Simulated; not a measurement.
## From PBEsol to G0W0: Si2MoN4 (MoSi2N4 type monolayer)

How far does one-shot GW move the PBEsol gap of Si2MoN4 (MoSi2N4 type monolayer)?

Calculated with an electronic-structure code; PBEsol, then G0W0 on it, plane waves, PAW.

This is a report of a sequence of runs, with most program output left out.

### 1. The structure

The cell holds 7 atoms: 1 Mo, 4 N and 2 Si. Cell: a = 2.910 Å, b = 2.910 Å, c = 41.200 Å, α = 90.0°, β = 90.0°, γ = 120.0°. It derives from Mo1N4Si2. Vacuum lies along c.

Structure file:

```xyz
7
Lattice="2.9100 0.0000 0.0000 -1.4550 2.5201 0.0000 0.0000 0.0000 41.2000" Properties=species:S:1:pos:R:3
Mo    0.0000    0.0000   20.6000
N     0.0000    1.6801   21.8500
N     0.0000    1.6801   19.3500
Si    0.0000    1.6801   23.6000
Si    0.0000    1.6801   17.6000
N     1.4550    0.8400   24.1000
N     1.4550    0.8400   17.1000
```

The start is a generated structure, not a measured one. At the settings of the band run the largest force is still 0.09 eV/Å. The Coulomb interaction is cut off across the vacuum.

The logs state that the PAW files were generated under PBE.

### 2. Relaxation

The structure is relaxed first.

This step: DFT, PBEsol-D3(BJ), plane waves, PAW; PAW set soft_1.

Contents of input.yaml:

```yaml
crystal:
  lattice:
    - [2.91, 0.0, 0.0]
    - [-1.455, 2.520133925, 0.0]
    - [0.0, 0.0, 41.2]
  atoms:
    - { symbol: Mo, position: [0.0, 0.0, 0.5] }
    - { symbol: "N", position: [0.3333333333, 0.6666666667, 0.5303398058] }
    - { symbol: "N", position: [0.3333333333, 0.6666666667, 0.4696601942] }
    - { symbol: Si, position: [0.3333333333, 0.6666666667, 0.572815534] }
    - { symbol: Si, position: [0.3333333333, 0.6666666667, 0.427184466] }
    - { symbol: "N", position: [0.6666666667, 0.3333333333, 0.5849514563] }
    - { symbol: "N", position: [0.6666666667, 0.3333333333, 0.4150485437] }
  periodic: [true, true, false]
kpoints:
  mp_grid: { grid: [9, 9, 1] }
hamiltonian:
  xc: pbesol
  dispersion: d3bj
  pseudopotentials: { kind: paw, paw: { folder: soft_1 }, xc_functional: pbe }
scf:
  occupations: { method: fermi_dirac, width: 0.02 }
relax:
  f_tol: 0.01
  max_steps: 100
  cell: {}
```

Run with:

```
$ dft run input.yaml --threads 2 --pin off --max-ram 92160MiB --backend cuda --events-out ev --progress --plain --runs-dir out --devices 1 --max-vram 13GiB
```

The job ended after 11 s (1 × NVIDIA H100 80GB HBM3 (shared by 6 runs) with 2 threads of AMD EPYC 7R13 (Zen 3), shared host; peak memory 0.99 GiB; 11 s of CPU time).

Step by step:

```
step  energy less that of the first step (eV)  largest force component (eV/Å)  volume (Å³)
   1                                   0.0000                          0.3458       302.14
   2                                  -0.0573                          0.2890       297.54
   3                                  -0.0639                          0.0425       295.13
   4                                  -0.0642                          0.0235       295.57
   5                                  -0.0642                          0.0082       295.61
  6*                                  -0.0619                          0.0081       295.61
   7                                  -0.0619                          0.0000       295.54
  8*                                  -0.0619                          0.0000       295.54
```

Relaxation steps marked * repeat the geometry before them on a plane-wave basis chosen anew for their cell, so energy and pressure can jump there.

Forces are held to the 12 operations that the run works with; a distortion that breaks them can't arise in this run.

```
cell as run  before  after  change
      a (Å)   2.910  2.878  -1.1 %
      b (Å)   2.910  2.878  -1.1 %
```

The atoms that moved most (Å, along periodic axes as changes of fractional coordinates times the final cell, across vacuum about the mean position):

```
atom     dx     dy      dz  length
 Si4  0.000  0.000  -0.031   0.031
 Si5  0.000  0.000   0.031   0.031
  N6  0.000  0.000  -0.019   0.019
  N7  0.000  0.000   0.019   0.019
  N2  0.000  0.000  -0.016   0.016
  N3  0.000  0.000   0.016   0.016
```

The program's warnings for this run: band table not solved further.

### 3. Bands along the symmetry lines

Levels along a band path and on the mesh show where this functional puts the band edges.

This step: DFT, PBEsol, plane waves, PAW; PAW set soft_1.

The cell differs from the one that the last finished run ended in (c 41.200 → 37.100 Å).

Contents of input.yaml:

```yaml
crystal:
  lattice:
    - [2.8780340229, 0.0, 0.0]
    - [-1.4390170115, 2.4924505768, 0.0]
    - [0.0, 0.0, 37.1]
  atoms:
    - { symbol: Mo, position: [0.0, 0.0, 0.5] }
    - { symbol: "N", position: [0.3333333333, 0.6666666667, 0.5332612056] }
    - { symbol: "N", position: [0.3333333333, 0.6666666667, 0.4667387944] }
    - { symbol: Si, position: [0.3333333333, 0.6666666667, 0.5800318078] }
    - { symbol: Si, position: [0.3333333333, 0.6666666667, 0.4199681922] }
    - { symbol: "N", position: [0.6666666667, 0.3333333333, 0.593824925] }
    - { symbol: "N", position: [0.6666666667, 0.3333333333, 0.406175075] }
  periodic: [true, true, false]
kpoints:
  mp_grid: { grid: [9, 9, 1] }
  band_path:
    path:
      - [0, 0, 0]
      - [0.5, 0, 0]
      - [0.3333333333333, 0.3333333333333, 0]
      - [0, 0, 0]
    npoints: 10
hamiltonian:
  xc: pbesol
  pseudopotentials: { kind: paw, paw: { folder: soft_1 }, xc_functional: pbe }
scf:
  occupations: { method: fermi_dirac, width: 0.02 }
  n_extra_bands: 6
output:
  eigenvalues: true
  forces: true
  stress: true
  write_density: true
  write_potential: true
  elf: true
  volumetric_format: npy
```

Elapsed: 7 s, on 1 × NVIDIA H100 80GB HBM3 (shared by 6 runs) with 2 threads; peak memory 0.99 GiB; 5.7 s of CPU time.

This step gave:

```
filled bands                    : 21
gap                             : 1.779 eV
valence top at                  : Γ
conduction bottom at            : K
least direct gap                : 2.145 eV
cell height                     : 37.1 Å
thickness between outer atoms   : 6.962 Å
ionisation potential (top face) : 5.414 eV
electron affinity (top face)    : 3.635 eV
```

Over mesh and path the gap is 1.779 eV, from k = Γ to k = (0.333, 0.333, 0.000). The least direct gap found is 2.145 eV, at k = (0.333, 0.333, 0.000). The program's warnings for this run: xc potential rough in thin density.

Electronic bands along the path, in eV, zero at the top of the highest nominally filled band:

```
  point  band 18  band 19  band 20  band 21  band 22  band 23  band 24  band 25
      Γ    -2.65    -2.65    -2.39     0.00     2.86     2.86     3.16     3.16
halfway    -3.40    -3.05    -2.32    -1.17     2.76     2.81     3.43     4.38
      M    -2.81    -2.03    -1.97    -1.07     2.33     2.85     3.21     3.57
halfway    -3.23    -2.49    -2.12    -0.77     2.50     3.62     3.91     4.26
      K    -3.11    -2.66    -2.29    -0.37     1.78     4.20     5.03     5.16
halfway    -2.97    -2.77    -2.36    -1.36     2.78     3.02     3.59     4.62
      Γ    -2.65    -2.65    -2.39     0.00     2.86     2.86     3.16     3.16
```

ELF in the ca plane at fractional y = 0.667, with atoms of N and Si within 0.2 Å of it. It is the smooth field of the valence electrons, not physical close to the nuclei.

Ten even steps from '0' (0.00) to '9' (0.88), each cell a mean:
```
00000000001367876211211452121115787642000000
00000000001367876211211452121115787642000000
00000000000246886335653222565324787531000000
00000000000124553378886215888852455310000000
00000000000012223598357327737972322100000000
00000000000012223598347327626972322100000000
00000000000024542488887215888852454310000000
00000000000246885335763222576434787521000000
```
Columns run along c (16.0 Å, from fractional 0.27 to 0.70 of the cell), rows up along a (2.9 Å). Atoms in or near the plane, at fractional coordinates: N at (0.53, 0.33), N at (0.47, 0.33), Si at (0.58, 0.33), Si at (0.42, 0.33).

Valence density in the ca plane at fractional y = 0.667, with atoms of N and Si within 0.2 Å of it. It is the smooth field of the valence electrons, not physical close to the nuclei.

Values in e/Å³, 5 rows by 16 columns, each cell a mean:
```
0.0 0.0 0.0 0.0 0.2 0.6 0.2 0.2 0.9 0.5 0.1 0.4 0.5 0.1 0.0 0.0
0.0 0.0 0.0 0.0 0.2 0.5 0.3 0.5 0.7 0.6 0.3 0.4 0.4 0.0 0.0 0.0
0.0 0.0 0.0 0.0 0.1 0.3 0.6 2.3 0.7 1.6 1.7 0.3 0.3 0.0 0.0 0.0
0.0 0.0 0.0 0.0 0.1 0.2 0.7 2.9 0.8 1.9 2.2 0.3 0.2 0.0 0.0 0.0
0.0 0.0 0.0 0.0 0.1 0.5 0.4 0.8 0.6 0.8 0.6 0.4 0.4 0.0 0.0 0.0
```
Columns run along c (16.0 Å, from fractional 0.27 to 0.70 of the cell), rows up along a (2.9 Å). Atoms in or near the plane, at fractional coordinates: N at (0.53, 0.33), N at (0.47, 0.33), Si at (0.58, 0.33), Si at (0.42, 0.33).

### 4. G0W0 on the 9×9×1 mesh

G0W0 replaces the xc potential by a self-energy built once from the orbitals of the start. Levels are corrected in the window of bands that the input names, at points of the mesh.

This step: G0W0 on PBEsol, plane waves, PAW; PAW set soft_1.

input.yaml, the sections that differ from step 3:

```yaml
kpoints:
  mp_grid: { grid: [9, 9, 1] }
scf:
  occupations: { method: fixed }
  convergence: { dr2_threshold: 1.0e-10 }
gw:
  n_empty_bands: 316
  ecut_chi: 65.0
  qp_bands: [v2, c2]
  qp_kpoints: band_edges
  screening: { model: contour_deformation }
# crystal, hamiltonian: as in step 3
# output: removed
```

The job ended after 60 s (1 × NVIDIA H100 80GB HBM3 (shared by 6 runs) with 2 threads; peak memory 1.7 GiB; 100 s of CPU time).

Numbers from this step:

```yaml
bands_summed: 337
plane_waves_in_the_screening_matrix: 283
q_points_in_the_mesh: 81
g0w0_gap_over_the_corrected_points: 2.697 eV
k_of_the_valence_top: 0, 0, 0
k_of_the_conduction_bottom: 0.3333, 0.3333, 0
starting_gap_on_the_mesh: 1.779 eV
z_at_the_valence_top: 0.7621
z_at_the_conduction_bottom: 0.7586
least_direct_g0w0_gap_over_the_corrected_points: 3.001 eV
```

Over 9 of 12 irreducible mesh points the G0W0 gap is 2.697 eV, from k = Γ to k = (0.333, 0.333, 0.000). The PBEsol gap of this run on the mesh is 1.779 eV. The two states that bound the G0W0 gap lie that far apart at the start, so the correction of the gap is 2.697 − 1.779 = +0.918 eV.

Labels follow the order of the start: v1 is the top filled band, c1 the lowest empty one; levels that stay degenerate share a row, the window can cut a multiplet, doubted levels are not marked in this list, bands outside the window were not corrected, and the list may be a part of the corrected levels. The levels before and after the correction (eV, zero at the valence-band top of each column):

```
           conduction bottom  valence top
Kohn-Sham               1.78         0.00
     G0W0               2.70         0.00
```

```
                        level  occupation  energy (eV)
Kohn-Sham                Γ v2           2       -2.385
Kohn-Sham                Γ v1           2        0.000
Kohn-Sham             Γ c1-c2           0        2.858
Kohn-Sham  (0.333 0.333 0) v2           2       -2.286
Kohn-Sham  (0.333 0.333 0) v1           2       -0.366
Kohn-Sham  (0.333 0.333 0) c1           0        1.779
Kohn-Sham  (0.333 0.333 0) c2           0        4.197
     G0W0                Γ v2           2       -2.929
     G0W0                Γ v1           2        0.000
     G0W0             Γ c1-c2           0        3.838
     G0W0  (0.333 0.333 0) v2           2       -2.969
     G0W0  (0.333 0.333 0) v1           2       -0.304
     G0W0  (0.333 0.333 0) c1           0        2.697
     G0W0  (0.333 0.333 0) c2           0        5.172
```

The parts of the quasiparticle energy for the two states that bound the G0W0 gap, in eV on the run's own scale (QP = start + Σx + Σc − Vxc, with Σc at the quasiparticle energy):

```
             edge                      k  band   start       Σx      Σc      Vxc      Z      QP
      valence top                      Γ    21  −5.413  −20.962   1.200  −19.947  0.762  −5.228
conduction bottom  (0.333, 0.333, 0.000)    22  −3.634  −17.257  −3.218  −21.579  0.759  −2.530
```

### 5. Spin-orbit coupling

This run has two-component orbitals with spin-orbit coupling.

This step: DFT, PBEsol with spin-orbit coupling, plane waves, PAW; PAW set soft_1.

input.yaml, as its differences from that of step 4:

```diff
@@ -16,13 +16,17 @@
   mp_grid: { grid: [9, 9, 1] }
+  band_path:
+    path: [[0.0, 0.0, 0.0], [0.5, 0.0, 0.0], [0.3333333333, 0.3333333333, 0.0]]
+    npoints: 1
 hamiltonian:
   xc: pbesol
-  pseudopotentials: { kind: paw, paw: { folder: soft_1 }, xc_functional: pbe }
+  pseudopotentials: { kind: paw_fr, paw: { folder: soft_1 }, xc_functional: pbe }
 scf:
   occupations: { method: fixed }
-  convergence: { dr2_threshold: 1.0e-10 }
-gw:
-  n_empty_bands: 316
-  ecut_chi: 65.0
-  qp_bands: [v2, c2]
-  qp_kpoints: band_edges
-  screening: { model: contour_deformation }
+  n_extra_bands: 12
+magnetization:
+  noncollinear: true
+  spin_orbit: true
+output:
+  eigenvalues: true
+  forces: true
+  stress: true
```

Elapsed: 9.8 s, on 1 × NVIDIA H100 80GB HBM3 (shared by 6 runs) with 2 threads; peak memory 1 GiB; 14 s of CPU time.

This step gave:

```
gap                             : 1.776 eV
valence top at                  : Γ
conduction bottom at            : K
least direct gap                : 2.078 eV
cell height                     : 37.1 Å
thickness between outer atoms   : 6.962 Å
ionisation potential (top face) : 5.414 eV
electron affinity (top face)    : 3.637 eV
```

Over mesh and listed points the gap is 1.776 eV, from k = Γ to k = (0.333, 0.333, 0.000). The least direct gap found is 2.078 eV, at k = (0.333, 0.333, 0.000). PBEsol+SOC against PBEsol: 1.776 − 1.779 = −0.003 eV, with the same mesh, set of files (read in its fully relativistic form for the spin-orbit run) and cutoff, and both edges at the same k points. The spin-orbit run sees mesh and listed points alone, so its gap is an upper bound: the coupling can move an edge off these points, the more so as this crystal has no centre of inversion, and the change over the zone, its sign included where it is small, is not known.

### 6. The runs together

Each gap is the least one over the points named; times are wall times on shared hosts, not benchmarks. A G0W0 time includes the run's own self-consistent start. Runs with listed points see these and the mesh alone, so an edge that moves elsewhere is missed. Rows marked * are further runs, not shown as steps, whose inputs differ from the G0W0 step on the same start in the columns given; solver thresholds can differ too.

```
       level   mesh       files, cutoff  bands summed, screening                           points  gap (eV)  valence top      conduction bottom  least direct gap (eV)   time
      PBEsol  9×9×1  soft_1 PAW, 420 eV                        -                    mesh and path     1.779            Γ  (0.333, 0.333, 0.000)                  2.145    7 s
  PBEsol+SOC  9×9×1  soft_1 PAW, 420 eV                        -           mesh and listed points     1.776            Γ  (0.333, 0.333, 0.000)                  2.078  9.8 s
G0W0@PBEsol*  9×9×1  soft_1 PAW, 420 eV               151, 36 eV  9 of 12 irreducible mesh points     2.753            Γ  (0.333, 0.333, 0.000)                  3.030   23 s
 G0W0@PBEsol  9×9×1  soft_1 PAW, 420 eV               337, 65 eV  9 of 12 irreducible mesh points     2.697            Γ  (0.333, 0.333, 0.000)                  3.001   60 s
```

### 7. Summary of results

| Property | Result |
| --- | --- |
| PBEsol gap over mesh and path | 1.779 eV, from k = Γ to k = (0.333, 0.333, 0.000) |
| G0W0@PBEsol gap over 9 of 12 irreducible mesh points | 2.697 eV, from k = Γ to k = (0.333, 0.333, 0.000) |
| PBEsol+SOC gap over mesh and listed points | 1.776 eV |
| GW settings | 9×9×1 mesh, 316 empty bands, screening to 65 eV, PAW set soft_1 files |
| known limits | finite bands, screening cutoff and k mesh; no spin-orbit coupling in G0W0; screening cutoff under 40 eV in some runs |

In words: Over 9 of 12 irreducible mesh points the G0W0 gap is 2.697 eV, from k = Γ to k = (0.333, 0.333, 0.000). The PBEsol gap of this run on the mesh is 1.779 eV. The two states that bound the G0W0 gap lie that far apart at the start, so the correction of the gap is 2.697 − 1.779 = +0.918 eV. The valence state moves by −5.228 − (−5.413) = +0.185 eV and the conduction state by −2.530 − (−3.634) = +1.104 eV, on the run's own scale; with 151 bands the edge states move by +0.519 and +1.493 eV, so the split between the edges depends on the bands and cutoff. Both edges that PBEsol shows over mesh and path lie at k points where levels were corrected. Levels at other points were not corrected, so a lower G0W0 gap elsewhere in the zone is not ruled out. From 151 bands and 36 eV to 337 bands and 65 eV the gap moves by 2.697 − 2.753 = −0.056 eV; bands and screening cutoff rise together, so their parts are not told apart. Two runs can't test a law of convergence, so the limit is not known. PBEsol+SOC against PBEsol: 1.776 − 1.779 = −0.003 eV, with the same mesh, set of files (read in its fully relativistic form for the spin-orbit run) and cutoff, and both edges at the same k points. The spin-orbit run sees mesh and listed points alone, so its gap is an upper bound: the coupling can move an edge off these points, the more so as this crystal has no centre of inversion, and the change over the zone, its sign included where it is small, is not known. What spin-orbit coupling does to the G0W0 levels was not computed, so no sum with the G0W0 gap is formed. The G0W0 runs are scalar-relativistic. No pair of G0W0 runs that differ in the mesh alone is shown (9×9×1 is a supercell whose nearest images lie 26 Å apart), so the error from the mesh is not known here. G0W0 is shown with one set of atomic data (soft_1 PAW), so the error from the files is not known here. A screening cutoff under 40 eV is crude: G0W0@PBEsol with 151 bands at 36 eV.

[Paths, hosts, dates, memory and timing lines, banners, echoed tables and standing remarks are left out of the program output.]

[Logs are printed without paths, hosts, clocks, repeated set-up lines and the standing remarks that a program may print on its own settings, such as how far it seeks lower states.]

[Runs of the session that timed out or met a known fault of the program may be left out.]

[Cells called generated may have been cut or substituted from an entry of the Crystallography Open Database or the Materials Project.]

[Hosts, paths, dates, database ids (printed as entryN), source tags and the programs' standing remarks are cut or masked in the printed files.]
